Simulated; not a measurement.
## arsenene bilayer, AB: dipole of the cell against applied field, fitted and tested on a withheld row

System: arsenene bilayer, AB, 4 As in the cell. Cell as run: a = 3.670, b = 3.670, c = 22.922 Å, angles 90.0, 90.0, 120.0°, 4 atoms. From the study “Arsenene bilayer (AB) in a perpendicular field”.

Method: plane-wave DFT, PBE-D3(BJ), built-in PAW (set soft_1); response to a field along the normal, atoms held; PAW set soft_1. The program's warnings: xc potential rough in thin density. Semilocal functionals give gaps that are too small, and excitons are not included. Spin-orbit coupling is left out.

Computed values, one withheld:

| applied field (V/Å) | dipole of the cell (e·Å) |
| --- | --- |
| -0.2 | -0.0960 |
| -0.1 | -0.0480 |
| 0 | 0.0000 |
| 0.1 | ? |
| 0.2 | 0.0960 |
| 0.35 | 0.1681 |

Q: Fit the rows given and predict the dipole of the cell at applied field = 0.1 V/Å.

**Law.** In a weak field the induced dipole is proportional to the field, so the points should lie on a straight line whose intercept is the permanent dipole. In symbols, p = c0 + c1 F, with dipole of the cell in e·Å.

**Fit.** Least squares on 5 rows: the means are 0.05 for F and 0.02402 for the value; the sums about the means are Sxx = 0.2 and Sxy = 0.09603. So c1 = Sxy/Sxx = 0.48015 and c0 = 0.02402 − c1 × 0.05 = 1.2500e-5.

| applied field (V/Å) | computed | fit | computed − fit |
| --- | --- | --- | --- |
| -0.2 | -0.0960 | -0.09602 | 0.00002 |
| -0.1 | -0.0480 | -0.04800 | 0.00000 |
| 0 | 0.0000 | 0.00001 | -0.00001 |
| 0.2 | 0.0960 | 0.09604 | -0.00004 |
| 0.35 | 0.1681 | 0.16806 | 0.00004 |

The slope, 0.48 e Å²/V, is the response of the cell; times 14.40 eV Å it is a polarisability volume α of 6.91 Å³. Over the cell's area of 11.67 Å², 4πα/A = 7.45 Å, which in a slab model is d (1 − 1/ε).

**Prediction.** At applied field = 0.1 V/Å the law predicts 0.04803 e·Å. The computed value is 0.0480 e·Å, within one unit of its last digit of the prediction. The row lies between fitted rows, so this is an interpolation. The miss is of the size of the rounding of the printed values.

Measured cost of this study's runs, whether or not they are used above (PBE-D3(BJ), As, 4 atoms, k-mesh 18×18×1, cutoff 420 eV), all on 4 threads of Arm Neoverse V1, shared host:

| run | runs | wall time |
| --- | --- | --- |
| SCF, bands and DOS | 2 | 27 s each |
| SCF and bands | 4 | 17 s each |

[Hosts, paths, dates, database ids (printed as entryN), source tags and the programs' standing remarks are cut or masked in the printed files.]

[Maps of the electrostatic potential energy from the program leave out the sawtooth potential of an applied field or a dipole correction, so their vacuum need not be flat; planar profiles and work functions include it.]
